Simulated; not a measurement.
**MgZnSeS: complex band structure**

Wanted: the relaxed cell of MgZnSeS, its band edges and its decay constants. It is built by putting Se for part of the S in the MgZnS2 structure of space group P-4m2, with the volume rescaled by atomic radii. The parent structure comes from the Materials Project.

Main program and level: unnamed code; LDA DFT, plane waves, PAW files, in the first sound run; inputs show where later runs differ.

The structure was built from a prototype and need not be the compound's stable phase.

### Step 1. The starting structure

It takes space group Pmm2 (No. 25, orthorhombic). Conventional cell: a = 3.971 Å, b = 3.971 Å, c = 5.635 Å, α = 90.00°, β = 90.00°, γ = 90.00°. Nearest to Mg lie 2 S at 2.48 Å and 2 Se at 2.48 Å. Nearest to Zn lie 2 S at 2.39 Å and 2 Se at 2.39 Å. Nearest to S lie 2 Zn at 2.39 Å and 2 Mg at 2.48 Å. Se has 2 Zn at 2.39 Å and 2 Mg at 2.48 Å nearest. It derives from MgZnS2. Se for part of the S in the MgZnS2 structure of space group P-4m2. Farther neighbours and most contacts between anions are not listed.

Structure file:

```cif
data_structure
_symmetry_space_group_name_H-M 'P 1'
_symmetry_Int_Tables_number 1
_cell_length_a 3.9707
_cell_length_b 3.9707
_cell_length_c 5.6348
_cell_angle_alpha 90.000
_cell_angle_beta 90.000
_cell_angle_gamma 90.000
_cell_volume 88.84
loop_
_atom_site_label
_atom_site_type_symbol
_atom_site_fract_x
_atom_site_fract_y
_atom_site_fract_z
_atom_site_occupancy
Mg1 Mg 0.50000 0.50000 0.50000 1
Zn2 Zn 0.00000 0.00000 0.00000 1
S3 S 0.00000 0.50000 0.23759 1
Se4 Se 0.50000 0.00000 0.76241 1
```

### Step 2. Cell and atoms at rest

The substituted atoms don't fit the parent's cell, so cell and atoms relax together. A small smearing keeps the run stable in case the gap closes on the way.

input.yaml

```yaml
crystal:
  lattice:
    - [3.9706866083, 0.0, 0.0]
    - [0.0, 3.9706866083, 0.0]
    - [0.0, 0.0, 5.6347706025]
  atoms:
    - { symbol: Mg, position: [0.5, 0.5, 0.5] }
    - { symbol: Zn, position: [0.0, 0.0, 0.0] }
    - { symbol: S, position: [0.0, 0.5, 0.23759132] }
    - { symbol: Se, position: [0.5, 0.0, 0.76240868] }
kpoints:
  mp_grid: { grid: [6, 6, 4] }
scf:
  occupations: { method: gaussian, width: 0.03 }
hamiltonian:
  xc: lda
output:
  forces: true
  stress: true
relax:
  f_tol: 0.02
  max_steps: 60
  cell: {}
```

Run with:

```
$ dft run input.yaml --threads 2 --pin off --max-ram 4096MiB --backend cpu --events-out ev --progress --plain --runs-dir out
```

Numbers of over 12 decimals in the logs are rounded to 6 here.

Log:

```text
Engine: dft, aarch64-unknown-linux-gnu
Pseudopotentials: kind: paw
Pseudopotential: Mg, paw, valence charge 10, recommended cutoff 420 eV (normal), Mg.paw
Pseudopotential: Zn, paw, valence charge 12, recommended cutoff 420 eV (normal), Zn.paw
Pseudopotential: S, paw, valence charge 6, recommended cutoff 420 eV (normal), S.paw
Pseudopotential: Se, paw, valence charge 16, recommended cutoff 420 eV (normal), Se.paw
Functional definition: SPW92
  exchange = slater_x
  correlation = pw_c
Crystal: 4 atoms, lattice volume = 88.840 Å³
Basis set: ecut = 420 eV, 1739 PW (Γ)
Bands: 27, of which v1, the nominal top of the filled ones, is band 22 counted from 1 (21 counted from 0)
Symmetry: 4 space group operations
Space group: Pmm2 (ITA 25), of the structure as read, at distance tolerance 4.5e-5 Å
k-points: 48 of 144 (time reversal used)
Non-local potential: Mg, projectors of the file, l = 0: 3, l = 1: 2, l = 2: 1
Non-local potential: Zn, projectors of the file, l = 0: 2, l = 1: 2, l = 2: 3, l = 3: 1
Non-local potential: S, projectors of the file, l = 0: 2, l = 1: 2, l = 2: 2
Non-local potential: Se, projectors of the file, l = 0: 2, l = 1: 2, l = 2: 3, l = 3: 1
PAW form: soft (Blöchl's): semilocal exchange-correlation on the pseudo side does not see the compensation charge
PAW frozen core: Mg, regenerated for the run's functional, and the local potential with it (the file was generated under x = pbe(κ = 0.804, μ = 0.219515), c = pbe(β = 0.066725))
PAW frozen core: Zn, regenerated for the run's functional, and the local potential with it (the file was generated under x = pbe(κ = 0.804, μ = 0.219515), c = pbe(β = 0.066725))
PAW frozen core: S, regenerated for the run's functional, and the local potential with it (the file was generated under x = pbe(κ = 0.804, μ = 0.219515), c = pbe(β = 0.066725))
PAW frozen core: Se, regenerated for the run's functional, and the local potential with it (the file was generated under x = pbe(κ = 0.804, μ = 0.219515), c = pbe(β = 0.066725))
PAW one-centre angular grid: Mg, 110 points (default); XC on 64 Gauss nodes
PAW one-centre angular grid: Zn, 590 points (default); XC on 64 Gauss nodes
PAW one-centre angular grid: S, 110 points (default); XC on 64 Gauss nodes
PAW one-centre angular grid: Se, 590 points (default); XC on 64 Gauss nodes
Initial density: superposition of atomic densities (neutral atoms: chi_scale 0, normalization atom), corrected by the library's trained network
Initial wavefunctions: pseudopotential atomic-orbital guess
Functional: x = slater, c = lda
SCF iter   1: F=—  HF=-11404.661512 eV  |F-HF|=—  |Δ(HF+E_count)|=         —  Δρ=5.95e-3  dr2=2.61e-2  ethr=1.77e-3  ⟨swp⟩=6.1  Hψ=6042  notcnv=0
preconditioner: auto → Resta (q_TF=auto, 2.427 Å⁻¹)  ε∞=4.6  [insulator: Δε(μ)=2.028 eV  Ē_g=10.628 eV  σ=0.030 eV  W_gap=1.00  n_scr=20 (ndim 8)  ℏωp=20.1 eV  f_vac=0.065  D(μ)=0.00/eV (n_scr^D=0)  ε∞_Penn≈4.6]
SCF iter   2: F=—  HF=-11404.651659 eV  |F-HF|=—  |Δ(HF+E_count)|=   9.85e-3  Δρ=2.78e-3  dr2=6.16e-3  ethr=5.93e-5  ⟨swp⟩=2.9  Hψ=2882  notcnv=0  defer=48
SCF iter   3: F=—  HF=-11404.650079 eV  |F-HF|=—  |Δ(HF+E_count)|=   1.58e-3  Δρ=1.32e-3  dr2=8.57e-4  ethr=1.40e-5  ⟨swp⟩=2.0  Hψ=2208  notcnv=0  defer=48
SCF iter   4: F=—  HF=-11404.649718 eV  |F-HF|=—  |Δ(HF+E_count)|=   3.61e-4  Δρ=4.12e-4  dr2=1.30e-4  ethr=1.95e-6  ⟨swp⟩=2.0  Hψ=1756  notcnv=0  defer=48
SCF iter   5: F=—  HF=-11404.649689 eV  |F-HF|=—  |Δ(HF+E_count)|=   2.86e-5  Δρ=9.42e-5  dr2=9.57e-6  ethr=2.95e-7  ⟨swp⟩=3.0  Hψ=2547  notcnv=0  defer=48
SCF iter   6: F=—  HF=-11404.649690 eV  |F-HF|=—  |Δ(HF+E_count)|=   9.74e-7  Δρ=3.04e-5  dr2=9.20e-7  ethr=2.17e-8  ⟨swp⟩=2.0  Hψ=2254  notcnv=0  defer=48
SCF iter   7: F=—  HF=-11404.649690 eV  |F-HF|=—  |Δ(HF+E_count)|=   2.89e-7  Δρ=1.14e-5  dr2=1.21e-7  ethr=2.09e-9  ⟨swp⟩=2.0  Hψ=2255  notcnv=0  defer=48
SCF iter   8: F=-11404.649690 eV  HF=-11404.649690 eV  |F-HF|=8.33e-10  |Δ(HF+E_count)|=   4.58e-8  Δρ=2.93e-6  dr2=9.38e-9  ethr=2.27e-10  ⟨swp⟩=4.0  Hψ=4535  notcnv=0
SCF 1 converged in 8 iterations: F = -11404.649690 eV  dr2 = 9.38e-9
  greatest PAW one-centre occupation: 1.000 electrons in one spin orbital (limit 2), on the Mg atom at site 0 (counted from 0), in its partial waves of l = 1
relax step   1: F+E_penalty+E_count = -11404.64969017 eV  Δ(F+E_penalty+E_count) = +0.000e0 eV  max|allowed force component| = 7.865e-1 eV/Å  Δτ_max = 0.0000 Å  P = -1.149 GPa  Ω = 88.840 Å³  (8 SCF iters, dr2 threshold 1.00e-7 eV, accepted)
Crystal: 4 atoms, lattice volume = 87.739 Å³
Basis set: ecut = 420 eV, 1715 PW (Γ)
Initial density: handed on by an earlier stage of this run
Initial wavefunctions: those handed on with the density
iter 1 solved again at ethr=2.21e-5 eV; its pass at ethr=3.10e-3 eV (dr2=9.74e-3 eV) is discarded
SCF iter   1: F=—  HF=-11404.713285 eV  |F-HF|=—  |Δ(HF+E_count)|=         —  Δρ=4.88e-3  dr2=9.74e-3  ethr=2.21e-5  ⟨swp⟩=1.9  Hψ=6924  notcnv=0
preconditioner: auto → Resta (q_TF=auto, 2.432 Å⁻¹)  ε∞=4.6  [insulator: Δε(μ)=2.009 eV  Ē_g=10.681 eV  σ=0.030 eV  W_gap=1.00  n_scr=20 (ndim 8)  ℏωp=20.2 eV  f_vac=0.049  D(μ)=0.00/eV (n_scr^D=0)  ε∞_Penn≈4.6]
SCF iter   2: F=—  HF=-11404.710782 eV  |F-HF|=—  |Δ(HF+E_count)|=   2.50e-3  Δρ=2.52e-3  dr2=2.92e-3  ethr=2.21e-5  ⟨swp⟩=2.0  Hψ=1445  notcnv=0
SCF iter   3: F=—  HF=-11404.710095 eV  |F-HF|=—  |Δ(HF+E_count)|=   6.87e-4  Δρ=3.17e-4  dr2=1.56e-4  ethr=6.64e-6  ⟨swp⟩=2.0  Hψ=2291  notcnv=0
SCF iter   4: F=—  HF=-11404.710117 eV  |F-HF|=—  |Δ(HF+E_count)|=   2.21e-5  Δρ=3.88e-4  dr2=9.27e-5  ethr=3.56e-7  ⟨swp⟩=2.0  Hψ=2303  notcnv=0
SCF iter   5: F=—  HF=-11404.710066 eV  |F-HF|=—  |Δ(HF+E_count)|=   5.10e-5  Δρ=9.84e-5  dr2=8.75e-6  ethr=2.11e-7  ⟨swp⟩=2.0  Hψ=1819  notcnv=0
SCF iter   6: F=—  HF=-11404.710063 eV  |F-HF|=—  |Δ(HF+E_count)|=   2.95e-6  Δρ=2.67e-5  dr2=9.97e-7  ethr=1.99e-8  ⟨swp⟩=2.0  Hψ=2304  notcnv=0
SCF iter   7: F=-11404.710063 eV  HF=-11404.710063 eV  |F-HF|=1.42e-8  |Δ(HF+E_count)|=   3.69e-7  Δρ=7.62e-6  dr2=8.39e-8  ethr=9.09e-10  ⟨swp⟩=4.6  Hψ=4718  notcnv=0
SCF 2 converged in 7 iterations: F = -11404.710063 eV  dr2 = 8.39e-8
relax step   2: F+E_penalty+E_count = -11404.71006288 eV  Δ(F+E_penalty+E_count) = -6.037e-2 eV  max|allowed force component| = 1.892e-1 eV/Å  Δτ_max = 0.0666 Å  P = -0.571 GPa  Ω = 87.739 Å³  energy of the carried Pulay correction = +1.957e-4 eV  (7 SCF iters, dr2 threshold 4.00e-7 eV, accepted)
Crystal: 4 atoms, lattice volume = 86.879 Å³
iter 1 solved again at ethr=2.72e-6 eV; its pass at ethr=3.10e-3 eV (dr2=1.20e-3 eV) is discarded
SCF iter   1: F=—  HF=-11404.715497 eV  |F-HF|=—  |Δ(HF+E_count)|=         —  Δρ=1.55e-3  dr2=1.18e-3  ethr=2.72e-6  ⟨swp⟩=2.1  Hψ=6838  notcnv=0
preconditioner: auto → Resta (q_TF=auto, 2.436 Å⁻¹)  ε∞=4.6  [insulator: Δε(μ)=1.979 eV  Ē_g=10.716 eV  σ=0.030 eV  W_gap=1.00  n_scr=20 (ndim 8)  ℏωp=20.3 eV  f_vac=0.046  D(μ)=0.00/eV (n_scr^D=0)  ε∞_Penn≈4.6]
SCF iter   2: F=—  HF=-11404.715197 eV  |F-HF|=—  |Δ(HF+E_count)|=   2.99e-4  Δρ=7.89e-4  dr2=3.49e-4  ethr=2.68e-6  ⟨swp⟩=1.9  Hψ=1912  notcnv=0
SCF iter   3: F=—  HF=-11404.715122 eV  |F-HF|=—  |Δ(HF+E_count)|=   7.58e-5  Δρ=2.24e-4  dr2=3.85e-5  ethr=7.92e-7  ⟨swp⟩=2.3  Hψ=2080  notcnv=0
SCF iter   4: F=—  HF=-11404.715113 eV  |F-HF|=—  |Δ(HF+E_count)|=   8.98e-6  Δρ=1.27e-4  dr2=1.48e-5  ethr=8.74e-8  ⟨swp⟩=2.0  Hψ=1818  notcnv=0
SCF iter   5: F=—  HF=-11404.715108 eV  |F-HF|=—  |Δ(HF+E_count)|=   4.42e-6  Δρ=4.89e-5  dr2=3.24e-6  ethr=3.35e-8  ⟨swp⟩=2.0  Hψ=1549  notcnv=0
SCF iter   6: F=-11404.715107 eV  HF=-11404.715107 eV  |F-HF|=1.88e-7  |Δ(HF+E_count)|=   8.39e-7  Δρ=1.28e-5  dr2=2.22e-7  ethr=9.09e-10  ⟨swp⟩=3.2  Hψ=5442  notcnv=0
SCF 3 converged in 6 iterations: F = -11404.715107 eV  dr2 = 2.22e-7
relax step   3: F+E_penalty+E_count = -11404.71510709 eV  Δ(F+E_penalty+E_count) = -5.044e-3 eV  max|allowed force component| = 3.296e-2 eV/Å  Δτ_max = 0.0193 Å  P = +0.034 GPa  Ω = 86.879 Å³  energy of the carried Pulay correction = +3.501e-4 eV  (6 SCF iters, dr2 threshold 4.00e-7 eV, accepted)
[...]
relax step   4: F+E_penalty+E_count = -11404.71518865 eV  Δ(F+E_penalty+E_count) = -8.156e-5 eV  max|allowed force component| = 9.885e-3 eV/Å  Δτ_max = 0.0020 Å  P = +0.009 GPa  Ω = 86.911 Å³  energy of the carried Pulay correction = +3.444e-4 eV  (4 SCF iters, dr2 threshold 6.79e-8 eV, accepted)
Initial wavefunctions: pseudopotential atomic-orbital guess (no wavefunctions were taken with the density)
iter 1 solved again at ethr=8.12e-8 eV; its pass at ethr=3.10e-3 eV (dr2=3.57e-5 eV) is discarded
SCF iter   1: F=—  HF=-11404.714850 eV  |F-HF|=—  |Δ(HF+E_count)|=         —  Δρ=2.38e-5  dr2=1.29e-7  ethr=8.12e-8  ⟨swp⟩=3.4  Hψ=9714  notcnv=0
preconditioner: auto → Resta (q_TF=auto, 2.436 Å⁻¹)  ε∞=4.6  [insulator: Δε(μ)=1.976 eV  Ē_g=10.716 eV  σ=0.030 eV  W_gap=1.00  n_scr=20 (ndim 8)  ℏωp=20.3 eV  f_vac=0.049  D(μ)=0.00/eV (n_scr^D=0)  ε∞_Penn≈4.6]
SCF iter   2: F=—  HF=-11404.714848 eV  |F-HF|=—  |Δ(HF+E_count)|=   2.29e-6  Δρ=1.89e-5  dr2=1.35e-7  ethr=2.93e-10  ⟨swp⟩=2.0  Hψ=2305  notcnv=0
SCF iter   3: F=—  HF=-11404.714848 eV  |F-HF|=—  |Δ(HF+E_count)|=   9.28e-9  Δρ=4.83e-6  dr2=7.97e-9  ethr=2.93e-10  ⟨swp⟩=2.0  Hψ=1804  notcnv=0
SCF iter   4: F=—  HF=-11404.714848 eV  |F-HF|=—  |Δ(HF+E_count)|=   1.70e-8  Δρ=1.38e-6  dr2=1.61e-9  ethr=1.81e-11  ⟨swp⟩=2.1  Hψ=1874  notcnv=0
SCF iter   5: F=—  HF=-11404.714848 eV  |F-HF|=—  |Δ(HF+E_count)|=  2.51e-10  Δρ=6.38e-7  dr2=2.82e-10  ethr=3.66e-12  ⟨swp⟩=2.0  Hψ=1876  notcnv=0
SCF iter   6: F=-11404.714848 eV  HF=-11404.714848 eV  |F-HF|=3.64e-12  |Δ(HF+E_count)|=  2.36e-10  Δρ=1.81e-7  dr2=3.74e-11  ethr=1.00e-12  ⟨swp⟩=3.6  Hψ=5189  notcnv=0
SCF 5 converged in 6 iterations: F = -11404.714848 eV  dr2 = 3.74e-11
relax step   5: F+E_penalty+E_count = -11404.71484768 eV  Δ(F+E_penalty+E_count) = +3.410e-4 eV  max|allowed force component| = 1.009e-2 eV/Å  Δτ_max = 0.0000 Å  P = +0.009 GPa  Ω = 86.911 Å³  stress off target by 3.67e-2 GPa  SCF on the basis re-selected at this cell (its energy is not comparable with the rows above)  (6 SCF iters)
basis re-selected at this cell: Δ(F+E_penalty+E_count) = +3.410e-4 eV, ΔP = -0.000 GPa vs the last step (what re-selecting the basis moved, of the pressure what is left beyond the Pulay correction that the steps carried, after the strain that the cell walked since its last selection, with what the two solves' SCF thresholds leave and, on support functions, any second-order correction that the steps lacked; it is no m [...]
SCF converged after 6 iterations
Free energy (F): -11404.714848 eV
Harris-Foulkes:  -11404.714848 eV  (|F-HF|=3.64e-12)
Internal energy: -11404.714848 eV  (E = F + TS)
E sigma→0 (E₀):  -11404.714848 eV
Fermi energy:    6.364348 eV
--- Per-component energies (eV) ---
  E_band       = -757.137444
  E_kinetic    = 437.365116
  E_local      = -6498.850784  (includes V_loc(G=0)·N_el)
  E_nonlocal   = 152.759775
  E_hartree    = 2824.264560
  E_xc         = -365.828999
  E_vxc        = -279.376038  (∫ρ·V_xc dr)
  E_paw        = -4422.824122  (= ΣΔE_a)
  E_vpaw       = -217.563714  (= ΣTr[D̂ρ^β])
  E_aug_tail   = -0.000973  (compensation charges beyond the density's cutoff)
  E_ewald      = -3535.677600
  E_core_change = 4.078180  (= ΣΔE_core)
  E_smearing   = -0.000000  (= −TS)
  E_closure    = 0.000000  (closes the sum)
  Σ components = -11404.714848   (vs F -11404.714848, Δ=0.00e0)
--- Forces (eV/Å), atoms counted from 1 ---
  atom   1  Mg    -0.00000000     0.00000000     0.00881530
  atom   2  Zn     0.00000000    -0.00000000     0.00930305
  atom   3  S      0.00000000    -0.00000000    -0.00802470
  atom   4  Se     0.00000000     0.00000000    -0.01008819
  max |Σ_I F_I| component: 5.44e-6 eV/Å
--- Stress (GPa, compression-positive) ---
        0.036744       0.000000      -0.000000
        0.000000      -0.023600      -0.000000
       -0.000000      -0.000000       0.012666
  P = ⅓ Tr σ = 0.0086 GPa (0.086 kbar)
--- Relaxed structure (4 steps of the walk, 4 accepted, 1 SCFs on fresh bases) ---
  F+E_penalty+E_count = -11404.71484768 eV   max|allowed force component| = 1.009e-2 eV/Å   (the final SCF, on the basis selected at the relaxed cell)
  cell:  # Å, volume = 86.9108 Å³
    - [3.957755, 0, -4.902086818368974e-18]
    - [0, 3.913428, 0]
    - [-6.956513424481597e-18, 0, 5.611350]
  atoms:
    - { symbol: Mg, position: [0.500000, 0.5, 0.485108] }
    - { symbol: Zn, position: [2.7292892356506317e-18, 0, 0.011549] }
    - { symbol: S, position: [-1.6517545893447505e-19, 0.5, 0.236892] }
    - { symbol: Se, position: [0.500000, 0, 0.766451] }
```

Elapsed: 23 s, on 2 threads of Arm Neoverse V2, shared host; peak memory 0.4 GiB; 42 s of CPU time.

Relaxation path:

```tsv
step	energy less that of the first step (eV)	largest force component (eV/Å)	pressure (GPa)	volume (Å³)
1	0.0000	0.7865	-1.15	88.84
2	-0.0604	0.1892	-0.57	87.74
3	-0.0654	0.0330	0.03	86.88
4	-0.0655	0.0099	0.01	86.91
5*	-0.0652	0.0101	0.01	86.91
```

Relaxation steps marked * repeat the geometry before them on a plane-wave basis chosen anew for their cell, so energy and pressure can jump there.

Forces are held to the 4 operations that the run works with; a distortion that breaks them can't arise in this run.

```tsv
conventional cell, symmetrised	before	after	change
a (Å)	3.971	3.913	-1.4 %
b (Å)	3.971	3.958	-0.3 %
c (Å)	5.635	5.611	-0.4 %
volume (Å³/atom)	22.21	21.73	-2.2 %
```

The atoms that moved most (Å, as changes of fractional coordinates times the final cell):

```tsv
atom	dx	dy	dz	length
Mg1	0.000	0.000	-0.084	0.084
Zn2	0.000	0.000	0.065	0.065
Se4	0.000	0.000	0.023	0.023
```

The relaxed structure:

```xyz
4
Lattice="3.9578 0.0000 0.0000 0.0000 3.9134 0.0000 0.0000 0.0000 5.6113" Properties=species:S:1:pos:R:3 pbc="T T T"
Mg    1.9789    1.9567    2.7221
Zn    0.0000    0.0000    0.0648
S     0.0000    1.9567    1.3293
Se    1.9789    0.0000    4.3008
```

Numbers from this step:

```
free energy  : -11404.7148 eV
Fermi energy : 6.364 eV
pressure     : 0.008603 GPa
```

The largest force component on a free atom ends at 0.010 eV/Å.

### Step 3. Band edges

The energy window and the wavevectors of the next steps follow from the band edges, so these are searched first, off the mesh as well.

input.yaml

```yaml
crystal:
  lattice:
    - [3.9577545448, 0.0, 0.0]
    - [0.0, 3.9134284556, 0.0]
    - [0.0, 0.0, 5.6113499253]
  atoms:
    - { symbol: Mg, position: [0.5, 0.5, 0.485107689] }
    - { symbol: Zn, position: [0.0, 0.0, 0.0115488155] }
    - { symbol: S, position: [0.0, 0.5, 0.2368923904] }
    - { symbol: Se, position: [0.5, 0.0, 0.766451105] }
kpoints:
  mp_grid: { grid: [6, 6, 4] }
  band_path: { path: [VBM, CBM], npoints: 30 }
scf:
  occupations: { method: fixed }
hamiltonian:
  xc: lda
output:
  eigenvalues: true
  write_potential: true
  write_density: true
  volumetric_format: npy
```

Log:

```text
[...]
Crystal: 4 atoms, lattice volume = 86.911 Å³
Basis set: ecut = 420 eV, 1715 PW (Γ)
Bands: 27, of which v1, the nominal top of the filled ones, is band 22 counted from 1 (21 counted from 0)
Symmetry: 4 space group operations
[...]
k-points: 48 of 144 (time reversal used)
[...]
SCF iter   1: F=—  HF=-11404.726417 eV  |F-HF|=—  |Δ(HF+E_count)|=         —  Δρ=5.97e-3  dr2=2.46e-2  ethr=1.77e-3  ⟨swp⟩=5.0  Hψ=5047  notcnv=0  defer=140
[...]
SCF iter   8: F=-11404.714848 eV  HF=-11404.714848 eV  |F-HF|=2.90e-9  |Δ(HF+E_count)|=   3.12e-8  Δρ=3.28e-6  dr2=1.09e-8  ethr=2.27e-10  ⟨swp⟩=8.0  Hψ=4770  notcnv=0
SCF 1 converged in 8 iterations: F = -11404.714848 eV  dr2 = 1.09e-8
[...]
NSCF: frozen V_eff on 64 k-points
[...]
SCF converged after 8 iterations
Free energy (F): -11404.714848 eV
[...]
Internal energy: -11404.714848 eV  (E = F + TS)
E sigma→0 (E₀):  -11404.714848 eV
Fermi energy:    5.376626 eV
[...]
--- Band table (eV; the first three rows and the last of 48) ---
  k-point 0: bands = [... 18 lower, 3.4919, 5.2262, 5.2641, 5.3766, 7.3521, 8.3760, 9.6694, 11.9446, ... 1 higher]
  k-point 1: bands = [... 18 lower, 3.6342, 4.2646, 5.0274, 5.1313, 8.4046, 8.8423, 9.9181, 11.4021, ... 1 higher]
  k-point 2: bands = [... 18 lower, 3.6293, 3.8318, 4.7518, 4.8379, 9.4017, 9.5414, 9.9901, 11.0001, ... 1 higher]
  k-point 47: bands = [... 18 lower, 2.6017, 2.9142, 2.9600, 3.0916, 10.4564, 10.5145, 11.4691, 12.4451, ... 1 higher]
```

Run time: 21 s. Hardware: 2 threads; peak memory 0.37 GiB; 37 s of CPU time.

Numbers from this step:

```
Fermi energy        : 5.377 eV
gap on the k-mesh   : 1.975 eV
gap on path         : 1.975 eV, by band count; negative where bands overlap
direct gap on path  : 1.975 eV
edge places on path : 0, 0 1/A along the path
```

Levels at VBM (eV): -6.32, -6.27, -6.20, -6.09, -5.95, -4.15, -2.07, -1.88, -0.15, -0.11, 0.00, 1.98, 3.00, 4.29, 6.57, 6.64.

The searched edges give 1.98 eV, as on the mesh.

(Continued in part 2 of 3.)

[Logs are printed without paths, hosts, clocks, repeated set-up lines and the standing remarks that a program may print on its own settings, such as how far it seeks lower states.]

[Hosts, paths, dates, database ids (printed as entryN), source tags and the programs' standing remarks are cut or masked in the printed files.]
